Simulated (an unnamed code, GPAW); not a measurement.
# A Ag chain with two Mg atoms in line: relaxation, then transmission at several levels, part 3 of 3

Aim: the conductance of a Ag chain with two Mg atoms in line after relaxation, and whether geometry, basis or functional moves it most.

GPAW 26.7.0 and the unnamed code; unnamed-code plane waves; relaxation of the junction with the lead ends held; PAW set soft_1 (the session's first sound run).

So far, transmission at the Fermi level (one spin): step 3 (plane-wave reference (PBE)) 0.961; step 5 (GPAW, szp: basis = "szp(dzp)", PBE, GPAW) 0.963; step 6 (GPAW, sz: basis = "sz(dzp)", PBE, GPAW) 0.969; step 7 (RPBE in the dzp basis: xc = "RPBE") 0.946; step 8 (without the relaxation: geometry = "as built", PBE, GPAW) 0.964.

## (11) A varied run

One more run, with changed settings.

This step: GPAW LCAO, PAW setups; Landauer transmission from Green's functions with principal layers (ASE), zero bias (GPAW 26.7.0).

The input, run.py:

```python
import json
import numpy as np
from ase import Atoms
from ase.transport.calculators import TransportCalculator
from gpaw import GPAW, FermiDirac
from gpaw.lcao.tools import get_lcao_hamiltonian
from scipy.linalg import eigh

# The junction with lead layers at both ends, along the third cell vector
device = Atoms(
    ['Ag', 'Ag', 'Ag', 'Ag', 'Ag', 'Ag', 'Ag', 'Mg', 'Mg', 'Ag', 'Ag', 'Ag', 'Ag', 'Ag', 'Ag', 'Ag'],
    positions=[
        [4.50000, 4.50000, 1.33000],
        [4.50000, 4.50000, 3.99000],
        [4.50000, 4.50000, 6.65000],
        [4.50000, 4.50000, 9.31000],
        [4.50000, 4.50000, 11.97000],
        [4.11865, 4.37458, 14.63559],
        [4.58290, 4.51513, 17.32277],
        [4.50662, 4.48711, 19.96244],
        [4.48608, 4.49479, 23.11528],
        [4.44552, 4.51935, 25.75350],
        [4.71874, 4.38913, 28.46883],
        [4.50000, 4.50000, 31.15840],
        [4.50000, 4.50000, 33.81840],
        [4.50000, 4.50000, 36.47840],
        [4.50000, 4.50000, 39.13840],
        [4.50000, 4.50000, 41.79840]],
    cell=[[9.0, 0.0, 0.0], [0.0, 9.0, 0.0], [0.0, 0.0, 43.1284]],
    pbc=True)

# One principal layer of the lead: the first 4 atoms of the device
lead = Atoms(
    ['Ag', 'Ag', 'Ag', 'Ag'],
    positions=[
        [4.50000, 4.50000, 1.33000],
        [4.50000, 4.50000, 3.99000],
        [4.50000, 4.50000, 6.65000],
        [4.50000, 4.50000, 9.31000]],
    cell=[[9.0, 0.0, 0.0], [0.0, 9.0, 0.0], [0.0, 0.0, 10.64]],
    pbc=True)

settings = dict(mode='lcao', basis='dzp', xc='PBE', h=0.2,
                occupations=FermiDirac(2.0), maxiter=50,
                mixer=dict(beta=0.1, nmaxold=8, weight=100.0),
                convergence=dict(density=0.0001))
energies = np.arange(-2, 2 + 1e-9, 0.025)
eta = 0.0001
n1, n2 = 1, 1
# k and -k transmit alike, so half of the mesh across the current serves
mesh = [(i, j) for i in range(n1) for j in range(n2) if (i, j) <= (-i % n1, -j % n2)]
weights = np.array([1 if (i, j) == (-i % n1, -j % n2) else 2 for i, j in mesh]) / (n1 * n2)


def ground_state(atoms, size, txt):
    atoms.calc = GPAW(kpts={'size': size, 'gamma': True}, symmetry={'tolerance': 1e-3}, txt=txt, **settings)
    atoms.get_potential_energy()
    return atoms.calc.get_fermi_level()


def blocks(atoms, fermi, points, nz, cells):
    """H - E_F S and S between cell 0 and the cells above it, at each point across the current."""
    kz = np.arange(nz) / nz
    calc = atoms.calc.fixed_density(kpts=[(*k, z) for k in points for z in kz], symmetry='off', txt=None)
    H, S = get_lcao_hamiltonian(calc)
    H = (H - fermi * S).reshape(len(H), len(points), nz, *S.shape[1:])
    S = S.reshape(H.shape[1:])
    phases = [np.exp(-2j * np.pi * kz * R) / nz for R in cells]
    return [(np.einsum('skzij,z->ksij', H, p), np.einsum('kzij,z->kij', S, p)) for p in phases]


def pair(a, b):
    return np.block([[a, b], [b.T.conj(), a]])


def count_channels(h, s, cells, nk=240):
    """Half the number of times that the lead's bands cross each energy, unfolded to its shortest repeat."""
    b = len(h) // cells
    bands = []
    for k in (np.arange(nk + 1) + 0.5) / nk:
        hk, sk = h[:b, :b].copy(), s[:b, :b].copy()
        for R in range(1, cells):
            phase, block = np.exp(2j * np.pi * k * R), slice(R * b, (R + 1) * b)
            hk += h[:b, block] * phase + (h[:b, block] * phase).T.conj()
            sk += s[:b, block] * phase + (s[:b, block] * phase).T.conj()
        w, u = eigh(sk)
        x = u[:, w > 1e-5] / w[w > 1e-5]**0.5  # drop near-dependent combinations
        bands.append(np.r_[eigh(x.T.conj() @ hk @ x, eigvals_only=True), [1e9] * (w <= 1e-5).sum()])
    below = np.array(bands)[:, :, None] < energies
    return (below[1:] != below[:-1]).sum((0, 1)) / 2


fermi_lead = ground_state(lead, (1, 1, 11), 'lead.txt')
fermi_device = ground_state(device, (1, 1, 2), 'device.txt')
T, channels, eigen, tail, misfit, shifts = [], [], [], 0.0, 0.0, []
for first in range(0, len(mesh), 434):
    points = [(i / n1, j / n2) for i, j in mesh[first:first + 434]]
    (H0k, S0k), (H1k, S1k), (H2k, _) = blocks(lead, fermi_lead, points, 5, range(3))
    [(Hk, Sk)] = blocks(device, fermi_device, points, 2, [0])
    tail = max(tail, abs(H2k).max())
    for H0, S0, H1, S1, H, S in zip(H0k, S0k, H1k, S1k, Hk, Sk):
        n = len(S0)
        # Shift the lead onto the potential of the device's first layer
        shift = ((H[:, 0, 0] - H0[:, 0, 0]) / S0[0, 0]).real.mean()
        shifts.append(shift)
        misfit = max(misfit, abs(H[:, :n, :n] - H0 - shift * S0).max())
        Tk, Ck, Ek = [], [], []
        for s in range(len(H)):
            t = s % len(H0)  # a lead without moments serves both spins
            h1, s1 = pair(H0[t] + shift * S0, H1[t] + shift * S1), pair(S0, S1)
            leads = dict(h1=h1, s1=s1, energies=energies, eta=eta, eta1=eta, eta2=eta)
            calc = TransportCalculator(h=H[s], s=S, eigenchannels=3, **leads)
            Tk.append(calc.get_transmission())
            Ek.append(np.sort(calc.eigenchannels_ne, axis=0)[::-1])
            Ck.append(count_channels(h1, s1, 8))
        T.append(Tk)
        channels.append(Ck)
        eigen.append(Ek)
T, channels = np.array(T), np.array(channels)
mean, open_channels = np.einsum('kse,k->se', T, weights), np.einsum('kse,k->se', channels, weights)

print(f'basis functions: device {len(S)}, principal layer {n}')
print(f'Fermi level: lead {fermi_lead:.4f} eV, device {fermi_device:.4f} eV; lead shifted by {np.mean(shifts):.4f} eV')
print(f'largest coupling past the next layer {tail:.2e} eV, largest misfit of the first layer {misfit:.3f} eV')
print('  E-E_F (eV)   ' + 'T (one spin)  channels')
for e, t, c in zip(energies, mean.T, open_channels.T):
    print(f'{e:10.3f}  ', *[f'{x:11.4e}' for x in t], *[f'{x:9.4f}' for x in c])

kT = 8.617333e-5 * 300
fine = np.linspace(energies[0], energies[-1], 4001)
both = np.exp(np.interp(fine, energies, np.log(np.maximum(mean.sum(0) * 2 / len(mean), 1e-30))))
fermi = lambda mu: 1 / (1 + np.exp(np.clip((fine - mu) / kT, -200, 200)))
slope = fermi(0) * (1 - fermi(0)) / kT
G = np.trapezoid(both * slope, fine) / 2
seebeck = -np.trapezoid(both * slope * fine, fine) / (2 * G * 300) * 1e6
print(f'conductance at 300 K: {G:.5g} G0 a cell; thermopower {seebeck:.4g} uV/K')
bias = [0.1, 0.2, 0.5, 1.0, 1.5, 2.0]
current = [38.74 * np.trapezoid(both * (fermi(V / 2) - fermi(-V / 2)), fine) for V in bias]
for V, I in zip(bias, current):
    print(f'current from the zero-bias T(E) at {V} V: {I:.5g} uA')
zero = abs(energies).argmin()
json.dump(dict(energies=energies.tolist(), T=mean.tolist(), channels=open_channels.tolist(), G=G, seebeck=seebeck,
               bias=bias, current=current, tail=tail, misfit=misfit, shift=np.mean(shifts), n_device=len(S), n_lead=n,
               fermi=[fermi_lead, fermi_device], energy=device.get_potential_energy(),
               moments=device.get_magnetic_moments().tolist(), mesh=mesh, weights=weights.tolist(),
               T_k=T[:, :, zero].tolist(), eigen=np.array(eigen[0]).tolist()), open('result.json', 'w'))
```

The run is started by

```
$ OMP_NUM_THREADS=1 OPENBLAS_NUM_THREADS=1 python run.py
```

The run finished. A setting was moved off its sound value on purpose, so it serves as a test and not as the result.

The fault put into the input: a smearing of electronvolts (width = 2.0).

Side by side:

```
                                           quantity  this run   sound run  difference
                                   conductance (G₀)   0.97137     0.95685      0.0145
largest coupling past the next principal layer (eV)  3.419e-5    3.555e-5     -1.4e-6
   largest misfit of the first principal layer (eV)   0.22444    0.027696       0.197
                    shift that aligns the lead (eV)  -0.16874  -0.0070893      -0.162
         transmission at the Fermi level (one spin)   0.97171     0.95737      0.0143
```

One result that differs is the largest misfit of the first principal layer, 0.224 eV against 0.0277 eV.

## (12) Outcome

| Property | Result |
| --- | --- |
| conductance | 0.957 G₀ |
| transmission at the Fermi level, mean of the spins | 0.957 |
| thermopower | about 0 (under 1.5 μV/K) |

In words: In the dzp basis the junction conducts 0.957 G₀ at 300 K, with T = 0.957 a spin at the Fermi level; the sz basis reaches that conductance within 10 %. Relaxation moved atoms by up to 0.40 Å and took the conductance from 0.964 to 0.957 G₀, as a ratio about as much as the step from dzp to the minimal basis. Plane waves (PBE) give T = 0.961 there. At the Fermi level one eigenchannel carries the current (0.96). Measured against the first run (pw-pbe), the nearest curve is that of dzp-RPBE (r.m.s. 0.049) and the farthest that of asbuilt (0.082). The leads kept an estimated spacing and the cell its length, so the junction may be under some tension or compression. An evenly spaced straight chain is an idealisation: free chains tend to dimerise, zigzag or, where a band edge lies near the Fermi level, turn magnetic. The currents use the zero-bias T(E) throughout, which holds only while the bias is small against the distance to the nearest feature.

[Logs are printed without paths, hosts, clocks, repeated set-up lines and the standing remarks that a program may print on its own settings, such as how far it seeks lower states.]

[Hosts, paths, dates, database ids (printed as entryN), source tags and the programs' standing remarks are cut or masked in the printed files.]
